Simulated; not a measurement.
# H2Pb (model cell, started as rutile), mode at q = (-0.5, -0.5, -0.5) of 675.0i cm⁻¹, pattern of space group no. 74: energy from the parent against largest atomic shift, fitted and tested on a withheld row

System: H2Pb (model cell, started as rutile), mode at q = (-0.5, -0.5, -0.5) of 675.0i cm⁻¹, pattern of space group no. 74, 4 Pb and 8 H in the cell. Cell as run: a = 6.219, b = 6.219, c = 6.219 Å, angles 111.4, 68.6, 74.4°, 12 atoms. From the study “H2Pb (model cell, started as rutile): following an unstable mode”.

Method: DFT PBEsol, scalar-relativistic, plane waves, PAW. Settings shared by all rows: cutoff 420 eV, Methfessel-Paxton occupations, smearing width 0.15 eV. Each path keeps the symmetry of its pattern, so a lower phase may lie along a pattern not tried. The q mesh stands for a supercell only 7.5 Å across, so branches between the solved wavevectors are rough. Spin-orbit coupling is left out, which can matter for the heavy elements here. The starting cell was built on a prototype and not taken from a measurement, so the phase need not exist.

The table, with one value held back:

| largest atomic shift (Å) | energy from the parent (meV/atom) |
| --- | --- |
| 0 | 0.00 |
| 0.04 | -0.78 |
| 0.08 | -2.57 |
| 0.14 | -6.13 |
| 0.22 | -11.64 |
| 0.32 | -17.02 |
| 0.45 | ? |
| 0.6 | 7.11 |

**Question.** Choose a law, fit it, and give the withheld energy from the parent (largest atomic shift = 0.45 Å).

**Law.** Measured from the parent, where it is zero, the energy is expanded in even powers of the amplitude, as for a mode whose two signs are alike. In symbols, E = c2 u² + c4 u⁴ + c6 u⁶, with energy from the parent in meV/atom.

**Fit.** Least squares on 6 rows gives c2 = -334.35, c4 = 1914.11 and c6 = -2584.73.

| largest atomic shift (Å) | computed | fit | computed − fit |
| --- | --- | --- | --- |
| 0.04 | -0.78 | -0.530 | -0.250 |
| 0.08 | -2.57 | -2.062 | -0.508 |
| 0.14 | -6.13 | -5.837 | -0.293 |
| 0.22 | -11.64 | -11.992 | 0.352 |
| 0.32 | -17.02 | -16.942 | -0.078 |
| 0.6 | 7.11 | 7.109 | 0.001 |

The quadratic term is negative, so the parent is unstable along this mode; the fit's minimum lies at u = 0.337 Å, 17.1 meV/atom down.

**Prediction.** At largest atomic shift = 0.45 Å the law predicts -10.678 meV/atom. The computed value is -15.75 meV/atom, 5.072 below the prediction (47.5 % of it). The row lies between fitted rows, so this is an interpolation. The miss is 17 times the rms residual of the fit, 0.299.

So the prediction fails: the law follows the fitted rows but not this one.

Measured cost of this study's runs, whether or not they are used above (PBEsol, H2Pb, cutoff 420 eV), all on 8 threads of Arm Neoverse V1, shared host:

| run | atoms | k-mesh | q-mesh | runs | wall time |
| --- | --- | --- | --- | --- | --- |
| SCF | 6 | 4×4×6 | – | 1 | 1.7 s |
| cell relaxation | 6 | 6×6×8 | – | 3 | 2.3 to 14 s each |
| DFPT phonons | 6 | 6×6×8 | 2×2×2 | 1 | 83 s |
| SCF | 12 | 6×6×4 | – | 27 | 2.3 to 39 s each |
| cell relaxation | 12 | 6×6×4 | – | 3 | 22 to 39 s each |
| SCF | 12 | 6×6×6 | – | 8 | 2.3 to 4.5 s each |

[Hosts, paths, dates, database ids (printed as entryN), source tags and the programs' standing remarks are cut or masked in the printed files.]
